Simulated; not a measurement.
# Rh(111) / 2 layers Pd(111) / Rh(111): conductance against the energy step

Wanted: the least effort in the energy step that serves for the transmission of Rh(111) / 2 layers Pd(111) / Rh(111).

Main program and level: unnamed code; plane-wave DFT, PBE, PAW files; ballistic transport by layer matching (Landauer), zero bias.

## Step 1: The starting structure

The cell holds 12 atoms: 10 Rh and 2 Pd. Its edges and angles: a = 2.689 Å, b = 2.689 Å, c = 26.656 Å, α = 90.0°, β = 90.0°, γ = 120.0°. It derives from Rh and Pd. Regions: lead, 10 atoms (10 Rh); films, 2 atoms (2 Pd). The structure is stacked along c, and the current runs across the ab planes.

## Step 2: Rung 1

This rung of a ladder sets the energy step to 0.038 eV. Energies from -0.27 to 0.27 eV in steps of 0.038 eV cover the slope of the Fermi function at 300 K, so the program can form a conductance.

The input, input.yaml:

```yaml
crystal:
  lattice:
    - [2.6891977995, 0.0, 0.0]
    - [-1.3445988998, 2.3289136102, 0.0]
    - [0.0, 0.0, 26.6558861989]
  atoms:
    - { symbol: Rh, position: [0.0, 0.0, 0.0411864155] }
    - { symbol: Rh, position: [0.3333333333, 0.6666666667, 0.1235592465] }
    - { symbol: Rh, position: [0.6666666667, 0.3333333333, 0.2059320775] }
    - { symbol: Rh, position: [0.0, 0.0, 0.2883049085] }
    - { symbol: Pd, position: [0.3333333333, 0.6666666667, 0.3735592465] }
    - { symbol: Pd, position: [0.6666666667, 0.3333333333, 0.4616950915] }
    - { symbol: Rh, position: [0.0, 0.0, 0.5469494296] }
    - { symbol: Rh, position: [0.3333333333, 0.6666666667, 0.6293222605] }
    - { symbol: Rh, position: [0.6666666667, 0.3333333333, 0.7116950915] }
    - { symbol: Rh, position: [0.0, 0.0, 0.7940679225] }
    - { symbol: Rh, position: [0.3333333333, 0.6666666667, 0.8764407535] }
    - { symbol: Rh, position: [0.6666666667, 0.3333333333, 0.9588135845] }
kpoints:
  mp_grid: { grid: [13, 13, 1] }
hamiltonian:
  xc: pbe
scf:
  occupations: { method: fermi_dirac, width: 0.1 }
output:
  transmission:
    leads: [[0, 1]]
    kmesh: [20, 20]
    e_range: [-0.27, 0.27]
    de: 0.038
```

Launch:

```
dft run input.yaml --threads 4 --pin off --max-ram 8192MiB --backend cpu --events-out ev --progress --plain --runs-dir out
```

Numbers of over 12 decimals in the logs are rounded to 6 here.

Output:

```text
Engine: dft, aarch64-unknown-linux-gnu
Pseudopotentials: kind: paw
Pseudopotential: Rh, paw, valence charge 17, recommended cutoff 420 eV (normal), Rh.paw
Pseudopotential: Pd, paw, valence charge 18, recommended cutoff 420 eV (normal), Pd.paw
Functional definition: PBE
  parameter kappa = 0.804
  parameter beta = 0.066725
  exchange = pbe_x(kappa = kappa, mu = beta*pi^2/3)
  correlation = pbe_c(beta = beta)
Crystal: 12 atoms, lattice volume = 166.943 Å³
Basis set: ecut = 420 eV, 3311 PW (Γ)
Bands: 124, of which v1, the nominal top of the filled ones, is band 103 counted from 1 (102 counted from 0)
Symmetry: 12 space group operations
Space group: P-3m1 (ITA 164), of the structure as read, at distance tolerance 5.5e-5 Å
k-points: 21 of 169
Non-local potential: Rh, projectors of the file, l = 0: 3, l = 1: 2, l = 2: 2, l = 3: 1
Non-local potential: Pd, projectors of the file, l = 0: 2, l = 1: 2, l = 2: 2, l = 3: 1
PAW form: soft (Blöchl's): semilocal exchange-correlation on the pseudo side does not see the compensation charge
PAW one-centre angular grid: Rh, 590 points (default); XC on 64 Gauss nodes
PAW one-centre angular grid: Pd, 590 points (default); XC on 64 Gauss nodes
Initial density: superposition of atomic densities (neutral atoms: chi_scale 0, normalization atom), corrected by the library's trained network
Initial wavefunctions: pseudopotential atomic-orbital guess
Functional: x = pbe(κ = 0.804, μ = 0.219515), c = pbe(β = 0.066725)
SCF iter   1: F=—  HF=-77974.647596 eV  |F-HF|=—  |Δ(HF+E_count)|=         —  Δρ=8.26e-3  dr2=1.95e0  ethr=1.77e-3  ⟨swp⟩=5.1  Hψ=8696  notcnv=0  defer=57
preconditioner: auto → Kerker (q_TF=auto, 2.826 Å⁻¹)  [metal: Δε(μ)=0.014 eV  Ē_g=6.831 eV  σ=0.100 eV  W_gap=0.03  n_scr=64 (ndim 8)  ℏωp=30.1 eV  f_vac=0.000  D(μ)=17.95/eV (n_scr^D=210)]
SCF iter   2: F=—  HF=-77974.642502 eV  |F-HF|=—  |Δ(HF+E_count)|=   5.09e-3  Δρ=3.90e-3  dr2=5.67e-1  ethr=9.46e-4  ⟨swp⟩=1.0  Hψ=3006  notcnv=0  defer=66
SCF iter   3: F=—  HF=-77974.639634 eV  |F-HF|=—  |Δ(HF+E_count)|=   2.87e-3  Δρ=6.70e-4  dr2=3.23e-2  ethr=2.75e-4  ⟨swp⟩=1.0  Hψ=2524  notcnv=0  defer=66
SCF iter   4: F=—  HF=-77974.639151 eV  |F-HF|=—  |Δ(HF+E_count)|=   4.84e-4  Δρ=1.98e-4  dr2=9.08e-4  ethr=1.57e-5  ⟨swp⟩=1.0  Hψ=2524  notcnv=0  defer=66
SCF iter   5: F=—  HF=-77974.639134 eV  |F-HF|=—  |Δ(HF+E_count)|=   1.69e-5  Δρ=7.50e-5  dr2=1.42e-4  ethr=4.41e-7  ⟨swp⟩=1.0  Hψ=2524  notcnv=0  defer=66
SCF iter   6: F=—  HF=-77974.639146 eV  |F-HF|=—  |Δ(HF+E_count)|=   1.22e-5  Δρ=3.14e-5  dr2=8.66e-6  ethr=6.87e-8  ⟨swp⟩=1.0  Hψ=2524  notcnv=0  defer=66
SCF iter   7: F=—  HF=-77974.639146 eV  |F-HF|=—  |Δ(HF+E_count)|=   4.47e-7  Δρ=8.44e-6  dr2=2.50e-7  ethr=4.20e-9  ⟨swp⟩=1.1  Hψ=2527  notcnv=0  defer=66
SCF iter   8: F=-77974.639146 eV  HF=-77974.639146 eV  |F-HF|=3.54e-8  |Δ(HF+E_count)|=   8.06e-9  Δρ=2.73e-6  dr2=3.91e-8  ethr=4.85e-11  ⟨swp⟩=7.0  Hψ=5907  notcnv=0
SCF 1 converged in 8 iterations: F = -77974.639146 eV  dr2 = 3.91e-8
  greatest PAW one-centre occupation: 1.000 electrons in one spin orbital (limit 2), on the Rh atom at site 8 (counted from 0), in its partial waves of l = 0
transmission: 212 of 2112 steps passed
transmission: 423 of 2112 steps passed
[...]
transmission: 2112 of 2112 steps passed
SCF converged after 8 iterations
Free energy (F): -77974.639146 eV
Harris-Foulkes:  -77974.639146 eV  (|F-HF|=3.54e-8)
Internal energy: -77974.058502 eV  (E = F + TS)
E sigma→0 (E₀):  -77974.348824 eV
Entropy (-TS):   -0.580643 eV (-48.387 meV/atom)
Fermi energy:    21.971017 eV
--- Per-component energies (eV) ---
  E_band       = -1123.318806
  E_kinetic    = 6763.875954
  E_local      = -19137.360793  (includes V_loc(G=0)·N_el)
  E_nonlocal   = 3980.138718
  E_hartree    = 6925.666093
  E_xc         = -2558.379232
  E_vxc        = -3211.767690  (∫ρ·V_xc dr)
  E_paw        = -43369.458738  (= ΣΔE_a)
  E_vpaw       = -3369.547097  (= ΣTr[D̂ρ^β])
  E_aug_tail   = 0.008950  (compensation charges beyond the density's cutoff)
  E_ewald      = -30578.549455
  E_smearing   = -0.580643  (= −TS)
  E_closure    = -0.000000  (closes the sum)
  Σ components = -77974.639146   (vs F -77974.639146, Δ=0.00e0)
--- Band table (eV; the first three rows and the last of 21) ---
  k-point 0: bands = [... 99 lower, 20.9287, 20.9287, 20.9631, 20.9631, 21.0377, 21.0377, 21.1485, 21.1485, ... 17 higher]
  k-point 1: bands = [... 99 lower, 20.7283, 20.8188, 20.9136, 20.9551, 20.9997, 21.0433, 21.1224, 21.1309, ... 17 higher]
  k-point 2: bands = [... 99 lower, 20.3260, 20.6064, 20.6695, 20.9248, 20.9475, 20.9674, 21.1810, 21.2333, ... 17 higher]
  k-point 20: bands = [... 99 lower, 21.9274, 22.0654, 22.2133, 22.2156, 22.2747, 22.3400, 22.3438, 22.3726, ... 17 higher]
--- Transmission ---
  basis      : 55 plane waves across, 48 finite elements along
  points     : 44, standing for a mesh of 20 x 20
  filling    : by the input's occupations and mesh, since the crystals that have channels conduct as metals do. If one of these is a semiconductor, that mesh has misplaced its level
  energies   : 15 from -0.270000 to 0.262000 eV about the Fermi level, 0.038000 eV apart; the leads are filled to 0.000000 eV, and channels, transmission and decay are at -0.004000 eV
  crystal 0  : Rh1, at the sites [0, 1], period 2.1957 Å, over 21.96 Å; its Hamiltonian steps by up to 1.0 meV
    offset         : up to 0.0000 Å between an atom of the period and one for which it stands
    filled         : 5.8 meV under the level at which it is neutral
    channels       : 1.770000e0 a spin
    conductance    : 2.1578e15 S/m² at 300 K; may be off by some 0.0 % by where its bands' edges are placed, 5.5 % from the k-mesh, 0.3 % from the distance to neutral
  junction   : crystal 0 to crystal 0, -1.50 to 22.96 Å
    transmission   : 8.670984e-1 a spin
    conductance    : 1.0707e15 S/m² at 300 K (1.0331e15 on every other point, 1.0678e15 on every other energy)
    error estimate : 0.3 % from the energy spacing and 0.1 % from band edges of the leads and from resonances (wavevectors taken as independent; lower de), 5.6 % from the k-mesh, 0.6 % from the steps of its leads' Hamiltonians or their offsets (lay more layers), 0.2 % from the distance to neutral
    resistance     : 4.7068e-4 Ω µm² beyond half of each lead's own
```

The job ended after 46 s (4 threads of Arm Neoverse V2, shared host; peak memory 0.83 GiB; 1.9 min of CPU time).

In the SCF lines HF is the Harris–Foulkes energy and dr2 the Hartree energy of the density residual, in eV; the loop may stop once dr2 is under the threshold and the program's other checks hold. Hψ counts applications of the Hamiltonian.

Numbers from this step:

| Quantity | Value |
| --- | --- |
| free energy | -77974.6391 eV |
| energy at zero smearing | -77974.3488 eV |
| Fermi energy | 21.97 eV |
| cell area | 6.263 Å² |
| step of the lead's potential | 1 meV |
| ballistic conductance of the lead | 2.16e15 S/m² |
| estimated errors of the lead's conductance | 0, 5.5, 0.3 % (band edges, k-mesh, distance from neutral) |
| lead conductance per cell | 1.744 G₀ |
| conductance of the junction | 1.07e15 S/m² |
| junction conductance per cell | 0.8655 G₀ |
| estimated errors of the junction's conductance | 0.3, 0.1, 5.6, 0.6, 0.2 % (energy step, band edges, k-mesh, leads' steps, distance from neutral) |
| area resistance that the stack adds (contact term taken off, spin by spin) | 0.4707 fΩ m² |

Per spin. Table of transmission, zone mean by energy, zero at the Fermi level:

```csv
energy (eV),"transmission, zone mean"
-0.270,1.03
-0.232,1.03
-0.194,1.000
-0.156,0.982
-0.118,0.992
-0.080,0.918
-0.042,0.863
-0.004,0.867
0.034,0.847
0.072,0.840
0.110,0.860
0.148,0.833
0.186,0.842
0.224,0.849
0.262,0.825
```

Per spin. Open channels, zone mean, lead against energy, zero at the Fermi level:

```csv
energy (eV),"open channels, zone mean, lead"
-0.270,1.77
-0.232,1.83
-0.194,1.78
-0.156,1.77
-0.118,1.68
-0.080,1.68
-0.042,1.68
-0.004,1.77
0.034,1.77
0.072,1.8
0.110,1.89
0.148,1.86
0.186,1.97
0.224,1.97
0.262,1.95
```

Transmission over k1 and k2. At -0.0040 eV from the Fermi level (the log's summary may quote the solved energy on the other side of it).

Values, 12 rows by 16 columns, each cell a mean:
```
0.89 1.43 0.82 0.93 0.80 0.73 0.84 0.88 1.65 0.64 0.15 0.25 0.16 0.22 0.19 0.19
0.79 0.85 1.10 1.01 1.07 1.03 1.13 0.98 1.15 0.85 0.73 0.52 0.25 0.28 0.27 0.28
0.92 0.88 0.99 1.14 1.16 1.12 1.10 1.14 1.14 1.09 0.92 0.88 0.51 0.19 0.26 0.13
0.92 0.73 0.91 1.12 1.13 1.15 1.11 1.12 1.15 1.13 1.13 0.80 0.84 0.79 0.30 0.24
0.59 0.86 1.08 1.12 1.11 1.11 1.08 1.01 1.05 1.09 1.10 1.13 1.08 0.94 0.53 0.39
1.51 1.46 1.04 1.16 1.16 1.14 1.08 0.89 1.06 0.98 1.12 1.15 1.14 1.11 0.96 1.67
0.66 0.64 0.77 0.95 1.16 1.13 1.11 1.06 0.93 0.96 1.07 1.11 1.13 1.08 1.03 0.82
0.68 0.15 0.52 0.89 0.88 1.05 1.11 1.13 1.13 1.09 1.12 1.13 1.11 1.14 0.91 0.80
0.80 0.23 0.30 0.42 0.88 0.78 1.06 1.16 1.16 1.12 1.10 1.15 1.16 1.16 0.83 0.84
0.79 0.22 0.28 0.23 0.29 0.79 0.93 0.92 1.20 1.08 1.14 1.14 1.14 1.04 1.07 0.84
0.47 0.16 0.25 0.19 0.25 0.23 0.32 0.76 1.19 0.99 0.93 0.69 0.88 1.02 0.91 1.07
1.28 0.48 0.52 0.62 0.63 0.67 0.42 0.78 1.85 0.70 0.72 0.91 0.92 0.87 0.64 1.35
```
Columns: k1 (b1) from -0.5 to 0.45; rows upwards: k2 (b2) from -0.5 to 0.45.

The lead's potential steps by 1 meV from period to period, small in itself. The program estimates the junction's conductance to 5.6 % from the k-mesh, 0.2 % from the leads' distance from neutral and 0.6 % from their steps.

By hand: 1/G − 1/G_lead = 1/1.071 − 1/2.158 = 0.471 fΩ m² with G in 10¹⁵ S/m².

## Step 3: Rung 2

This rung of a ladder sets the energy step to 0.026 eV.

input.yaml, as its differences from that of step 2:

```diff
@@ -29,2 +29,2 @@
     e_range: [-0.27, 0.27]
-    de: 0.038
+    de: 0.026
```

Output:

```text
[...]
Crystal: 12 atoms, lattice volume = 166.943 Å³
Basis set: ecut = 420 eV, 3311 PW (Γ)
Bands: 124, of which v1, the nominal top of the filled ones, is band 103 counted from 1 (102 counted from 0)
[... 1 set-up line as in the run before ...]
[...]
k-points: 21 of 169
[...]
--- Transmission ---
  basis      : 55 plane waves across, 49 finite elements along
  points     : 44, standing for a mesh of 20 x 20
[...]
filled         : 5.9 meV under the level at which it is neutral
    channels       : 1.740000e0 a spin
[...]
slowest decay  : 0.0204 /Å at (0.4000, 0.1500)
  junction   : crystal 0 to crystal 0, -1.50 to 22.96 Å
    transmission   : 8.580294e-1 a spin
[...]
resistance     : 4.7098e-4 Ω µm² beyond half of each lead's own
[key lines of the parts left out:]
SCF converged after 8 iterations
Free energy (F): -77974.639146 eV
Fermi energy:    21.971017 eV
```

The job ended after 42 s (4 threads; peak memory 0.83 GiB; 2 min of CPU time).

Numbers from this step:

```yaml
lead_conductance_per_cell: 1.745 G₀
junction_conductance_per_cell: 0.8651 G₀
estimated_errors_of_the_junction_s_conductance: 0, 0, 5.6, 0.5, 0.2 % (energy step, band edges, k-mesh, leads' steps, distance from neutral)
area_resistance_that_the_stack_adds_contact_term_taken_off_spin_by_spin: 0.4710 fΩ m²
```

Per spin. Table of transmission, zone mean by energy, zero at the Fermi level:

```csv
energy (eV),"transmission, zone mean"
-0.270,1.03
-0.244,1.04
-0.218,1.02
-0.192,0.997
-0.166,0.997
-0.140,0.988
-0.114,0.991
-0.088,0.939
-0.062,0.882
-0.036,0.859
-0.010,0.858
0.016,0.877
0.042,0.838
0.068,0.837
0.094,0.881
0.120,0.852
0.146,0.829
0.172,0.841
0.198,0.845
0.224,0.849
0.250,0.840
```

The conductance of the junction is 1.1e15 S/m², 0.037 % under the 1.1e15 S/m² of the last finished run, within the error estimates, leads' steps apart, of 5.6 and 5.6 %.

## Step 4: Rung 3

This rung of a ladder sets the energy step to 0.013 eV.

input.yaml, as its differences from that of step 3:

```diff
@@ -29,2 +29,2 @@
     e_range: [-0.27, 0.27]
-    de: 0.026
+    de: 0.013
```

Output:

```text
[...]
Crystal: 12 atoms, lattice volume = 166.943 Å³
Basis set: ecut = 420 eV, 3311 PW (Γ)
Bands: 124, of which v1, the nominal top of the filled ones, is band 103 counted from 1 (102 counted from 0)
[... 1 set-up line as in the run before ...]
[...]
k-points: 21 of 169
[...]
--- Transmission ---
  basis      : 55 plane waves across, 49 finite elements along
  points     : 44, standing for a mesh of 20 x 20
[...]
filled         : 5.9 meV under the level at which it is neutral
    channels       : 1.770000e0 a spin
[...]
junction   : crystal 0 to crystal 0, -1.50 to 22.96 Å
    transmission   : 8.772424e-1 a spin
[...]
resistance     : 4.7101e-4 Ω µm² beyond half of each lead's own
[key lines of the parts left out:]
SCF converged after 8 iterations
Free energy (F): -77974.639146 eV
Fermi energy:    21.971017 eV
```

Run time: 51 s. Hardware: 4 threads; peak memory 0.83 GiB.

Numbers from this step:

```yaml
estimated_errors_of_the_junction_s_conductance: 0, 0, 5.6, 0.6, 0.2 % (energy step, band edges, k-mesh, leads' steps, distance from neutral)
```

The conductance of the junction is 1.1e15 S/m², 0 % under the 1.1e15 S/m² of the last finished run, within the error estimates, leads' steps apart, of 5.6 and 5.6 %.

## Step 5: Rung 4

This rung of a ladder sets the energy step to 0.0065 eV.

input.yaml, as its differences from that of step 4:

```diff
@@ -29,2 +29,2 @@
     e_range: [-0.27, 0.27]
-    de: 0.013
+    de: 0.0065
```

Output:

```text
[...]
Crystal: 12 atoms, lattice volume = 166.943 Å³
Basis set: ecut = 420 eV, 3311 PW (Γ)
Bands: 124, of which v1, the nominal top of the filled ones, is band 103 counted from 1 (102 counted from 0)
[... 1 set-up line as in the run before ...]
[...]
k-points: 21 of 169
[...]
--- Transmission ---
  basis      : 55 plane waves across, 49 finite elements along
  points     : 44, standing for a mesh of 20 x 20
[...]
filled         : 5.9 meV under the level at which it is neutral
    channels       : 1.770000e0 a spin
[...]
junction   : crystal 0 to crystal 0, -1.50 to 22.96 Å
    transmission   : 8.772424e-1 a spin
[...]
resistance     : 4.7099e-4 Ω µm² beyond half of each lead's own
[key lines of the parts left out:]
SCF converged after 8 iterations
Free energy (F): -77974.639146 eV
Fermi energy:    21.971017 eV
```

Run time: 74 s. Hardware: 4 threads; peak memory 0.83 GiB; 4.3 min of CPU time.

The conductance of the junction is 1.1e15 S/m², 0 % under the 1.1e15 S/m² of the last finished run, within the error estimates, leads' steps apart, of 5.6 and 5.6 %.

## Step 6: The ladder

Times are for 4 threads of Arm Neoverse V2, shared host. The series side by side:

```csv
no.,rung (eV),conductance of the junction (S/m²),"area resistance that the stack adds (contact term taken off, spin by spin) (fΩ m²)",time,memory (GiB)
1,0.0065,1.07e15,0.4710,74 s,0.83
2,0.013,1.07e15,0.4710,51 s,0.83
3,0.026,1.07e15,0.4710,42 s,0.83
4,0.038,1.07e15,0.4707,46 s,0.83
```

The runs together. Transmission, zone mean against energy, zero at the Fermi level:

```csv
energy (eV),0.0065,0.013,0.026,0.038
-0.25700,1.04,1.04,1.03,1.03
-0.25050,1.04,1.04,1.03,1.03
-0.24400,1.04,1.04,1.04,1.03
-0.22450,1.03,1.03,1.03,1.03
-0.19850,1.01,1.01,1.00,1.00
-0.17250,1.00,0.997,0.997,0.990
-0.15300,0.979,0.979,0.993,0.983
-0.12700,0.991,0.991,0.989,0.989
-0.10100,0.978,0.978,0.965,0.959
-0.07500,0.911,0.911,0.910,0.911
-0.04900,0.869,0.869,0.870,0.873
-0.02300,0.847,0.847,0.858,0.865
0.00300,0.877,0.877,0.867,0.863
0.02250,0.857,0.865,0.867,0.853
0.04850,0.831,0.836,0.838,0.844
0.07450,0.845,0.847,0.848,0.841
0.09400,0.881,0.881,0.881,0.852
0.10050,0.870,0.872,0.874,0.855
0.12650,0.841,0.847,0.846,0.849
0.15250,0.835,0.833,0.832,0.834
0.17200,0.841,0.841,0.841,0.839
0.19800,0.845,0.845,0.845,0.844
0.22400,0.849,0.849,0.849,0.849
0.23050,0.849,0.848,0.847,0.845
0.25000,0.840,0.840,0.840,0.832
```

## Step 7: Outcome

| Quantity | Value |
| --- | --- |
| conductance, energy step 0.038 | 1.071×10¹⁵ S/m² |
| conductance, energy step 0.026 | 1.070×10¹⁵ S/m² |
| conductance, energy step 0.013 | 1.070×10¹⁵ S/m² |
| conductance, energy step 0.0065 | 1.070×10¹⁵ S/m² |

Over the ladder the conductance spans 0.037 %. Distance from the last rung (0.0065, 74 s): 0.038: 0.037 % in 46 s; 0.026: 0 % in 42 s; 0.013: 0 % in 51 s. From 0.038 on, every rung lies within 2 % of the last, at 62 % of its time. The area resistance, a difference of two terms and so more sensitive, spans 0.471 to 0.471 fΩ m² over the rungs at advised settings. The last rung is a reference, not a proven limit, and errors from the settings that all rungs share don't show in this ladder. Pd(111) is compressed by 2.2 % in plane to fit Rh(111), at its own atomic volume.

[Logs are printed without paths, hosts, clocks, repeated set-up lines and the standing remarks that a program may print on its own settings, such as how far it seeks lower states.]

[Hosts, paths, dates, database ids (printed as entryN), source tags and the programs' standing remarks are cut or masked in the printed files.]
